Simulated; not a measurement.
## Work function of Ba(100): what the settings cost and change

How thick a slab and how much vacuum does the work function of Ba(100) need?

Calculated with an electronic-structure code; plane-wave DFT, PBE, built-in PAW.

### 1. Starting point

The cell holds 1 atom: 1 Ba. Its edges and angles: a = 5.020 Å, b = 5.020 Å, c = 18.000 Å, α = 90.0°, β = 90.0°, γ = 90.0°. Vacuum lies along c.

### 2. Run, setting 1 layer

A work function rests on the faint tail of the density, so the SCF threshold is tight. The slab grows from one layer, at fixed mesh and 18 Å of vacuum; then the vacuum is varied on one slab.

Input file input.yaml:

```yaml
crystal:
  lattice:
    - [5.02, 0.0, 0.0]
    - [0.0, 5.02, 0.0]
    - [0.0, 0.0, 18.0]
  atoms:
    - { symbol: Ba, position: [0.5, 0.5, 0.5] }
kpoints:
  mp_grid: { grid: [8, 8, 1] }
hamiltonian:
  xc: pbe
scf:
  occupations: { method: fermi_dirac, width: 0.1 }
  convergence: { dr2_threshold: 1.0e-09 }
efield:
  axis: 3
  dipole_correction: true
  ramp_position: 0.97
  ramp_width: 0.06
output:
  write_potential: true
  write_density: true
  volumetric_format: npy
  elf: true
```

On the command line:

```
dft run input.yaml --threads 2 --pin off --max-ram 3072MiB --backend cpu --events-out ev --progress --plain --runs-dir out
```

Numbers of over 12 decimals in the logs are rounded to 6 here.

The program printed:

```text
Engine: dft, aarch64-unknown-linux-gnu
Pseudopotentials: kind: paw
Pseudopotential: Ba, paw, valence charge 10, recommended cutoff 420 eV (normal), Ba.paw
Functional definition: PBE
  parameter kappa = 0.804
  parameter beta = 0.066725
  exchange = pbe_x(kappa = kappa, mu = beta*pi^2/3)
  correlation = pbe_c(beta = beta)
Crystal: 1 atoms, lattice volume = 453.607 Å³
Basis set: ecut = 420 eV, 8905 PW (Γ)
Bands: 9, of which v1, the nominal top of the filled ones, is band 5 counted from 1 (4 counted from 0)
Symmetry: 8 space group operations
k-points: 15 of 64
Non-local potential: Ba, projectors of the file, l = 0: 3, l = 1: 2, l = 2: 2, l = 3: 2
PAW form: soft (Blöchl's): semilocal exchange-correlation on the pseudo side does not see the compensation charge
PAW one-centre angular grid: Ba, 194 points (default); XC on 64 Gauss nodes
Initial density: superposition of atomic densities (neutral atoms: chi_scale 0, normalization atom), corrected by the library's trained network
Initial wavefunctions: pseudopotential atomic-orbital guess
Functional: x = pbe(κ = 0.804, μ = 0.219515), c = pbe(β = 0.066725)
SCF iter   1: F=—  HF=-5948.444121 eV  |F-HF|=—  |Δ(HF+E_count)|=         —  Δρ=7.93e-4  dr2=8.44e-3  ethr=1.77e-3  p=-0.000 e·Å  D=-9.78e-16 V/Å  ΔV_dip=0.00 eV  dr2_dipole=8.24e-10  V_vac-E_F(+/−)=2.44/2.44 eV  ⟨swp⟩=9.3  Hψ=1487  notcnv=0
efield: sawtooth ramp at fractional position 0.9700 (set: `efield.ramp_position`, or a place that a band, a saddle search or an elastic batch's reference lends), width 0.0600; the density the first Hamiltonian is built on has a dipole p = -0.000 e·Å; the dipole correction subtracts the counter field D = -9.78e-16 V/Å, which shifts the + side's vacuum level by +0.00 eV against the − side's; the planar-averaged density in the ramp window peaks in size at 6.3e-6 e/Å³
preconditioner: auto → LDOS  [metal: Δε(μ)=0.138 eV  Ē_g=1.526 eV  σ=0.100 eV  W_gap=0.33  n_scr=28 (ndim 8)  ℏωp=2.5 eV  f_vac=0.626  D(μ)=2.25/eV (n_scr^D=4)  β→1.0]
SCF iter   2: F=—  HF=-5948.446694 eV  |F-HF|=—  |Δ(HF+E_count)|=   2.57e-3  Δρ=4.09e-4  dr2=1.87e-3  ethr=8.44e-5  p=0.000 e·Å  D=3.21e-6 V/Å  ΔV_dip=-0.00 eV  dr2_dipole=5.29e-9  V_vac-E_F(+/−)=2.40/2.40 eV  ⟨swp⟩=2.7  Hψ=363  notcnv=0
SCF iter   3: F=—  HF=-5948.446847 eV  |F-HF|=—  |Δ(HF+E_count)|=   1.52e-4  Δρ=2.06e-4  dr2=2.76e-4  ethr=1.87e-5  p=-0.000 e·Å  D=-7.84e-6 V/Å  ΔV_dip=0.00 eV  dr2_dipole=1.36e-8  V_vac-E_F(+/−)=2.38/2.38 eV  ⟨swp⟩=2.0  Hψ=209  notcnv=0
SCF iter   4: F=—  HF=-5948.446824 eV  |F-HF|=—  |Δ(HF+E_count)|=   2.32e-5  Δρ=4.98e-5  dr2=1.82e-5  ethr=2.76e-6  p=0.000 e·Å  D=3.68e-6 V/Å  ΔV_dip=-0.00 eV  dr2_dipole=1.97e-9  V_vac-E_F(+/−)=2.36/2.36 eV  ⟨swp⟩=2.2  Hψ=239  notcnv=0
SCF iter   5: F=—  HF=-5948.446833 eV  |F-HF|=—  |Δ(HF+E_count)|=   9.90e-6  Δρ=1.32e-5  dr2=2.17e-6  ethr=1.82e-7  p=-0.000 e·Å  D=-2.74e-6 V/Å  ΔV_dip=0.00 eV  dr2_dipole=2.19e-9  V_vac-E_F(+/−)=2.37/2.37 eV  ⟨swp⟩=2.1  Hψ=155  notcnv=0
SCF iter   6: F=—  HF=-5948.446832 eV  |F-HF|=—  |Δ(HF+E_count)|=   9.52e-7  Δρ=4.43e-6  dr2=1.36e-7  ethr=2.17e-8  p=0.000 e·Å  D=4.03e-6 V/Å  ΔV_dip=-0.00 eV  dr2_dipole=3.70e-9  V_vac-E_F(+/−)=2.37/2.37 eV  ⟨swp⟩=3.0  Hψ=259  notcnv=0
SCF iter   7: F=—  HF=-5948.446827 eV  |F-HF|=—  |Δ(HF+E_count)|=   5.59e-6  Δρ=1.17e-6  dr2=2.25e-8  ethr=1.36e-9  p=-0.000 e·Å  D=-1.35e-6 V/Å  ΔV_dip=0.00 eV  dr2_dipole=4.80e-10  V_vac-E_F(+/−)=2.37/2.37 eV  ⟨swp⟩=2.9  Hψ=228  notcnv=0
SCF iter   8: F=—  HF=-5948.446827 eV  |F-HF|=—  |Δ(HF+E_count)|=   1.07e-9  Δρ=4.31e-7  dr2=3.46e-9  ethr=2.25e-10  p=0.000 e·Å  D=5.07e-7 V/Å  ΔV_dip=-0.00 eV  dr2_dipole=4.30e-11  V_vac-E_F(+/−)=2.37/2.37 eV  ⟨swp⟩=2.2  Hψ=172  notcnv=0
SCF iter   9: F=-5948.446827 eV  HF=-5948.446827 eV  |F-HF|=1.46e-10  |Δ(HF+E_count)|=  2.60e-10  Δρ=1.15e-7  dr2=2.49e-10  ethr=1.00e-11  p=-0.000 e·Å  D=-8.44e-8 V/Å  ΔV_dip=0.00 eV  dr2_dipole=2.34e-12  V_vac-E_F(+/−)=2.37/2.37 eV  ⟨swp⟩=2.7  Hψ=407  notcnv=0
SCF 1 converged in 9 iterations: F = -5948.446827 eV  dr2 = 2.49e-10
  greatest PAW one-centre occupation: 0.959 electrons in one spin orbital (limit 2), on the Ba atom at site 0 (counted from 0), in its partial waves of l = 0
WARN: The output density's exchange-correlation potential varies sharply where the density is thin. Do not read a vacuum level from v_tot or v_xc, or from such a field of the output density. On a cell that repeats whose density bears no net charge and no dipole along the vacuum's axis use v_es (v_loc + v_h of the components); under efield.dipole_correction with no amplitude use v_es + v_field, which holds any externa [...]
SCF converged after 9 iterations
Free energy (F): -5948.446827 eV
Harris-Foulkes:  -5948.446827 eV  (|F-HF|=1.46e-10)
Internal energy: -5948.362546 eV  (E = F + TS)
E sigma→0 (E₀):  -5948.404687 eV
Entropy (-TS):   -0.084280 eV (-84.280 meV/atom)
Fermi energy:    -1.048131 eV
Dipole field:    D = 0.000001 V/Å  (p = 0.000003 e·Å, saw-weighted, corrected)
Work function:   Φ+ = 2.3680 eV   Φ− = 2.3680 eV
Levels:          The Fermi level and band energies are counted from a zero that moves with the ramp; work functions are not
--- Per-component energies (eV) ---
  E_band       = -165.866217
  E_kinetic    = 163.197353
  E_local      = -1295.442157  (includes V_loc(G=0)·N_el)
  E_nonlocal   = 56.782254
  E_hartree    = 537.842533
  E_xc         = -164.211316
  E_vxc        = -130.431440  (∫ρ·V_xc dr)
  E_paw        = -5225.681371  (= ΣΔE_a)
  E_vpaw       = -35.657754  (= ΣTr[D̂ρ^β])
  E_aug_tail   = -0.000002  (compensation charges beyond the density's cutoff)
  E_efield     = 0.000000  (sawtooth field / dipole correction)
  E_vefield    = 0.000000  (∫n·V_field dr)
  E_ewald      = -20.849841
  E_smearing   = -0.084280  (= −TS)
  E_closure    = -0.000000  (closes the sum)
  Σ components = -5948.446827   (vs F -5948.446827, Δ=0.00e0)
--- Band table (eV; the first three rows and the last of 15) ---
  k-point 0: bands = ["-31.4652", "-16.7003", "-16.4631", "-16.4631", "-2.8318", "-0.9161", "-0.6075", "-0.5795", "0.5367"]
  k-point 1: bands = ["-31.4649", "-16.6994", "-16.4729", "-16.4624", "-2.7083", "-0.8554", "-0.6213", "-0.5241", "0.4870"]
  k-point 2: bands = ["-31.4641", "-16.6973", "-16.4964", "-16.4605", "-2.3693", "-0.7244", "-0.6889", "-0.3800", "0.4911"]
  k-point 14: bands = ["-31.4606", "-16.6887", "-16.5225", "-16.5225", "-1.1873", "-0.4514", "-0.4514", "-0.1317", "0.5978"]
```

Run time: 17 s. Hardware: 2 threads of Arm Neoverse N1, shared host; peak memory 0.47 GiB.

This step gave:

- energy at zero smearing: -5948.4047 eV
- work function, upper face: 2.368 eV

Running mean over 2.51 Å of the planar mean; the ramp of the sawtooth is left out. Table of electron's electrostatic potential energy less the Fermi level by z:

```tsv
z (Å)	electron's electrostatic potential energy less the Fermi level (eV)
2.88	2.37
3.17	2.37
3.60	2.36
3.89	2.36
4.18	2.36
4.46	2.35
4.90	2.33
5.18	2.31
5.47	2.27
5.90	2.17
6.19	2.05
6.48	1.86
6.91	1.34
7.20	0.728
7.49	-0.0641
7.78	-0.945
8.21	-2.17
8.50	-2.77
8.78	-3.09
9.22	-3.09
9.50	-2.77
9.79	-2.17
10.22	-0.945
10.51	-0.0641
10.80	0.728
11.09	1.34
11.52	1.86
11.81	2.05
12.10	2.17
12.53	2.27
12.82	2.31
13.10	2.33
13.54	2.35
13.82	2.36
14.11	2.36
14.40	2.36
14.83	2.37
15.12	2.37
```

ELF in the ca plane at fractional y = 0.500, with atoms of Ba within 0.2 Å of it. It is the smooth field of the valence electrons, not physical close to the nuclei.

Values, 7 rows by 16 columns, each cell a mean:
```
0.00 0.00 0.00 0.00 0.02 0.15 0.34 0.29 0.28 0.35 0.19 0.03 0.00 0.00 0.00 0.00
0.00 0.00 0.00 0.00 0.03 0.15 0.12 0.31 0.37 0.11 0.17 0.04 0.00 0.00 0.00 0.00
0.00 0.00 0.00 0.00 0.04 0.15 0.13 0.74 0.74 0.23 0.14 0.06 0.01 0.00 0.00 0.00
0.00 0.00 0.00 0.00 0.05 0.15 0.20 0.61 0.48 0.33 0.13 0.07 0.01 0.00 0.00 0.00
0.00 0.00 0.00 0.00 0.04 0.15 0.11 0.70 0.75 0.17 0.15 0.06 0.00 0.00 0.00 0.00
0.00 0.00 0.00 0.00 0.02 0.15 0.16 0.19 0.23 0.14 0.18 0.04 0.00 0.00 0.00 0.00
0.00 0.00 0.00 0.00 0.02 0.14 0.40 0.40 0.39 0.42 0.19 0.03 0.00 0.00 0.00 0.00
```
Columns run along c (18.0 Å), rows up along a (5.0 Å). Atoms in or near the plane, at fractional coordinates: Ba at (0.50, 0.50).

Valence density in the ca plane at fractional y = 0.500, with atoms of Ba within 0.2 Å of it. It is the smooth field of the valence electrons, not physical close to the nuclei.

Ten steps, logarithmic in the rise over the least value, from '0' (0.0 e/Å³) to '9' (1.3 e/Å³), each cell a mean:
```
00000000000000000112222221100000000000000000
00000000000000000112233321100000000000000000
00000000000000000123456532110000000000000000
00000000000000000125789863110000000000000000
00000000000000000137999985210000000000000000
00000000000000000147987996210000000000000000
00000000000000000147998995210000000000000000
00000000000000000136899974210000000000000000
00000000000000000124677753110000000000000000
00000000000000000112344432110000000000000000
00000000000000000112233221100000000000000000
00000000000000000112222221100000000000000000
```
Columns run along c (18.0 Å), rows up along a (5.0 Å). Atoms in or near the plane, at fractional coordinates: Ba at (0.50, 0.50).

Electrostatic potential energy in the ca plane at fractional y = 0.500, with atoms of Ba within 0.2 Å of it. With pseudopotentials it is smooth inside the atoms' cores, unlike the true potential.

Values in eV, 7 rows by 16 columns, each cell a mean:
```
  1   1   1   1   1   1   1   0   0   1   1   1   1   1   1   1
  1   1   1   1   1   1  -1  -7  -8  -1   1   1   1   1   1   1
  1   1   1   1   1   1  -3 -22 -24  -5   0   1   1   1   1   1
  1   1   1   1   1   0  -4 -25 -27  -7   0   1   1   1   1   1
  1   1   1   1   1   1  -2 -18 -21  -4   0   1   1   1   1   1
  1   1   1   1   1   1   0  -4  -4  -1   1   1   1   1   1   1
  1   1   1   1   1   1   1   0   0   1   1   1   1   1   1   1
```
Columns run along c (18.0 Å; values clipped at the 3rd and 97th percentile), rows up along a (5.0 Å). Atoms in or near the plane, at fractional coordinates: Ba at (0.50, 0.50).

The work function is 2.368 eV.

### 3. Slab, 2 atoms

System of this step: Ba(100). The cell holds 2 atoms: 2 Ba. Cell: a = 5.020 Å, b = 5.020 Å, c = 20.510 Å, α = 90.0°, β = 90.0°, γ = 90.0°. Vacuum lies along c.

input.yaml, the sections that differ from step 2:

```yaml
crystal:
  lattice:
    - [5.02, 0.0, 0.0]
    - [0.0, 5.02, 0.0]
    - [0.0, 0.0, 20.51]
  atoms:
    - { symbol: Ba, position: [0.5, 0.5, 0.4388103364] }
    - { symbol: Ba, position: [0.0, 0.0, 0.5611896636] }
output:
  write_potential: true
  write_density: true
  volumetric_format: npy
# kpoints, hamiltonian, scf, efield: as in step 2
```

The program printed:

```text
[...]
Crystal: 2 atoms, lattice volume = 516.860 Å³
Basis set: ecut = 420 eV, 10145 PW (Γ)
Bands: 14, of which v1, the nominal top of the filled ones, is band 10 counted from 1 (9 counted from 0)
Symmetry: 8 space group operations
k-points: 15 of 64
[...]
k-point 0: bands = [... 6 lower, -14.6528, -14.6528, -2.3456, -0.9275, -0.3661, 0.3536, 0.6405, 1.2928]
  k-point 1: bands = [... 6 lower, -14.6638, -14.6577, -2.2172, -0.8513, -0.3031, 0.4064, 0.6416, 1.2508]
  k-point 2: bands = [... 6 lower, -14.6889, -14.6719, -1.8607, -0.7283, -0.0940, 0.5080, 0.5711, 1.1869]
  k-point 14: bands = [... 6 lower, -14.6872, -14.6872, -0.4408, -0.4407, 0.1354, 0.1354, 1.1356, 1.1356]
[key lines of the parts left out:]
SCF converged after 8 iterations
Free energy (F): -11898.100767 eV
Fermi energy:    -0.229498 eV
Dipole field:    D = -0.000001 V/Å  (p = -0.000002 e·Å, saw-weighted, corrected)
Work function:   Φ+ = 2.3318 eV   Φ− = 2.3318 eV
```

The job ended after 20 s (2 threads; peak memory 0.54 GiB; 31 s of CPU time).

The work function is 2.332 eV, -0.036 eV from the run “1 layer”, at 1.4 times its CPU time.

### 4. Slab, 3 atoms

System of this step: Ba(100). The cell holds 3 atoms: 3 Ba. Its edges and angles: a = 5.020 Å, b = 5.020 Å, c = 23.020 Å, α = 90.0°, β = 90.0°, γ = 90.0°. Vacuum lies along c.

input.yaml, the sections that differ from step 3:

```yaml
crystal:
  lattice:
    - [5.02, 0.0, 0.0]
    - [0.0, 5.02, 0.0]
    - [0.0, 0.0, 23.02]
  atoms:
    - { symbol: Ba, position: [0.0, 0.0, 0.3909643788] }
    - { symbol: Ba, position: [0.5, 0.5, 0.5] }
    - { symbol: Ba, position: [0.0, 0.0, 0.6090356212] }
# kpoints, hamiltonian, scf, efield, output: as in step 3
```

The program printed:

```text
[...]
Crystal: 3 atoms, lattice volume = 580.113 Å³
Basis set: ecut = 420 eV, 11377 PW (Γ)
Bands: 19, of which v1, the nominal top of the filled ones, is band 15 counted from 1 (14 counted from 0)
Symmetry: 8 space group operations
k-points: 15 of 64
[...]
k-point 1: bands = [... 11 lower, -13.4351, -1.7905, -0.8046, 0.0315, 0.2060, 0.9307, 1.0357, 1.3344, ... 4 higher]
  k-point 2: bands = [... 11 lower, -13.4387, -1.4173, -0.5722, 0.0909, 0.4466, 0.9369, 1.0627, 1.5021, ... 4 higher]
  k-point 14: bands = [... 11 lower, -13.4900, -0.0374, -0.0169, 0.6524, 0.8864, 0.8864, 1.0013, 1.0013, ... 4 higher]
[key lines of the parts left out:]
SCF converged after 8 iterations
Free energy (F): -17847.693664 eV
Fermi energy:    0.422035 eV
Dipole field:    D = 0.000003 V/Å  (p = 0.000009 e·Å, saw-weighted, corrected)
Work function:   Φ+ = 2.3526 eV   Φ− = 2.3527 eV
```

Elapsed: 40 s, on 2 threads; peak memory 0.66 GiB; 61 s of CPU time.

The work function is 2.353 eV, +0.021 eV from the run “2 layers”, at 2.0 times its CPU time.

### 5. Run, 4 atoms

System of this step: Ba(100). The cell holds 4 atoms: 4 Ba. Cell: a = 5.020 Å, b = 5.020 Å, c = 25.530 Å, α = 90.0°, β = 90.0°, γ = 90.0°. Vacuum lies along c.

input.yaml, the sections that differ from step 4:

```yaml
crystal:
  lattice:
    - [5.02, 0.0, 0.0]
    - [0.0, 5.02, 0.0]
    - [0.0, 0.0, 25.53]
  atoms:
    - { symbol: Ba, position: [0.5, 0.5, 0.3525264395] }
    - { symbol: Ba, position: [0.0, 0.0, 0.4508421465] }
    - { symbol: Ba, position: [0.5, 0.5, 0.5491578535] }
    - { symbol: Ba, position: [0.0, 0.0, 0.6474735605] }
# kpoints, hamiltonian, scf, efield, output: as in step 4
```

The program printed:

```text
[...]
Crystal: 4 atoms, lattice volume = 643.366 Å³
Basis set: ecut = 420 eV, 12593 PW (Γ)
Bands: 24, of which v1, the nominal top of the filled ones, is band 20 counted from 1 (19 counted from 0)
Symmetry: 8 space group operations
k-points: 15 of 64
[...]
k-point 0: bands = [... 16 lower, -1.5171, -0.7915, 0.1758, 0.5335, 0.5743, 1.0541, 1.6611, 1.7015, ... 4 higher]
  k-point 1: bands = [... 16 lower, -1.3803, -0.6826, 0.2410, 0.5958, 0.6684, 1.0953, 1.6473, 1.7476, ... 4 higher]
  k-point 2: bands = [... 16 lower, -0.9965, -0.3966, 0.3320, 0.6825, 0.9045, 1.2632, 1.5538, 1.8326, ... 4 higher]
  k-point 14: bands = [... 16 lower, 0.3683, 0.3683, 1.0486, 1.0486, 1.3638, 1.3638, 1.4790, 1.4790, ... 4 higher]
[key lines of the parts left out:]
SCF converged after 9 iterations
Free energy (F): -23797.242880 eV
Fermi energy:    0.948728 eV
Dipole field:    D = -0.000000 V/Å  (p = -0.000001 e·Å, saw-weighted, corrected)
Work function:   Φ+ = 2.3604 eV   Φ− = 2.3604 eV
```

Wall time 58 s (2 threads); peak memory 0.75 GiB.

The work function is 2.360 eV, +0.008 eV from the run “3 layers”, at 1.4 times its CPU time.

### 6. Slab, 5 atoms

System of this step: Ba(100). The cell holds 5 atoms: 5 Ba. Cell: a = 5.020 Å, b = 5.020 Å, c = 28.040 Å, α = 90.0°, β = 90.0°, γ = 90.0°. Vacuum lies along c.

input.yaml, the sections that differ from step 5:

```yaml
crystal:
  lattice:
    - [5.02, 0.0, 0.0]
    - [0.0, 5.02, 0.0]
    - [0.0, 0.0, 28.04]
  atoms:
    - { symbol: Ba, position: [0.0, 0.0, 0.3209700428] }
    - { symbol: Ba, position: [0.5, 0.5, 0.4104850214] }
    - { symbol: Ba, position: [0.0, 0.0, 0.5] }
    - { symbol: Ba, position: [0.5, 0.5, 0.5895149786] }
    - { symbol: Ba, position: [0.0, 0.0, 0.6790299572] }
# kpoints, hamiltonian, scf, efield, output: as in step 5
```

The program printed:

```text
[...]
Crystal: 5 atoms, lattice volume = 706.619 Å³
Basis set: ecut = 420 eV, 13849 PW (Γ)
Bands: 30, of which v1, the nominal top of the filled ones, is band 25 counted from 1 (24 counted from 0)
Symmetry: 8 space group operations
k-points: 15 of 64
[...]
k-point 0: bands = [... 21 lower, -0.6098, 0.1927, 0.8849, 0.9565, 0.9629, 1.3018, 1.9600, 2.0966, ... 6 higher]
  k-point 1: bands = [... 21 lower, -0.4922, 0.2741, 0.9381, 1.0179, 1.0637, 1.3646, 1.9351, 2.1201, ... 6 higher]
  k-point 2: bands = [... 21 lower, -0.1740, 0.4500, 0.9541, 1.1363, 1.2903, 1.5980, 1.9096, 2.1361, ... 6 higher]
  k-point 14: bands = [... 21 lower, 0.7213, 1.2348, 1.3223, 1.7119, 1.8030, 1.8030, 1.8938, 1.8938, ... 6 higher]
[key lines of the parts left out:]
SCF converged after 8 iterations
Free energy (F): -29746.807819 eV
Fermi energy:    1.376238 eV
Dipole field:    D = -0.000000 V/Å  (p = -0.000001 e·Å, saw-weighted, corrected)
Work function:   Φ+ = 2.3690 eV   Φ− = 2.3690 eV
```

Wall time 71 s (2 threads); peak memory 0.87 GiB.

The work function is 2.369 eV, +0.009 eV from the run “4 layers”, at 1.4 times its CPU time.

### 7. Slab, 6 atoms

System of this step: Ba(100). The cell holds 6 atoms: 6 Ba. Cell: a = 5.020 Å, b = 5.020 Å, c = 30.550 Å, α = 90.0°, β = 90.0°, γ = 90.0°. Vacuum lies along c.

input.yaml, the sections that differ from step 6:

```yaml
crystal:
  lattice:
    - [5.02, 0.0, 0.0]
    - [0.0, 5.02, 0.0]
    - [0.0, 0.0, 30.55]
  atoms:
    - { symbol: Ba, position: [0.5, 0.5, 0.294599018] }
    - { symbol: Ba, position: [0.0, 0.0, 0.3767594108] }
    - { symbol: Ba, position: [0.5, 0.5, 0.4589198036] }
    - { symbol: Ba, position: [0.0, 0.0, 0.5410801964] }
    - { symbol: Ba, position: [0.5, 0.5, 0.6232405892] }
    - { symbol: Ba, position: [0.0, 0.0, 0.705400982] }
# kpoints, hamiltonian, scf, efield, output: as in step 6
```

The program printed:

```text
[...]
Crystal: 6 atoms, lattice volume = 769.872 Å³
Basis set: ecut = 420 eV, 15123 PW (Γ)
Bands: 36, of which v1, the nominal top of the filled ones, is band 30 counted from 1 (29 counted from 0)
Symmetry: 8 space group operations
k-points: 15 of 64
[...]
k-point 0: bands = [... 26 lower, 0.2270, 0.9412, 1.2979, 1.3057, 1.3608, 1.5553, 2.0111, 2.4603, ... 8 higher]
  k-point 1: bands = [... 26 lower, 0.3219, 1.0015, 1.3663, 1.4022, 1.4141, 1.6325, 2.0336, 2.4602, ... 8 higher]
  k-point 2: bands = [... 26 lower, 0.5554, 1.0795, 1.4172, 1.5049, 1.6220, 1.8885, 2.1612, 2.4046, ... 8 higher]
  k-point 14: bands = [... 26 lower, 1.4767, 1.4767, 2.0033, 2.0033, 2.1888, 2.1888, 2.2011, 2.2011, ... 8 higher]
[key lines of the parts left out:]
SCF converged after 9 iterations
Free energy (F): -35696.372789 eV
Fermi energy:    1.746601 eV
Dipole field:    D = -0.000000 V/Å  (p = -0.000001 e·Å, saw-weighted, corrected)
Work function:   Φ+ = 2.3623 eV   Φ− = 2.3623 eV
```

Wall time 98 s (2 threads); peak memory 1.1 GiB.

The work function is 2.362 eV, -0.007 eV from the run “5 layers”, at 1.4 times its CPU time.

(Continued in part 2 of 2.)

[Logs are printed without paths, hosts, clocks, repeated set-up lines and the standing remarks that a program may print on its own settings, such as how far it seeks lower states.]

[Hosts, paths, dates, database ids (printed as entryN), source tags and the programs' standing remarks are cut or masked in the printed files.]

[Maps of the electrostatic potential energy from the program leave out the sawtooth potential of an applied field or a dipole correction, so their vacuum need not be flat; planar profiles and work functions include it.]
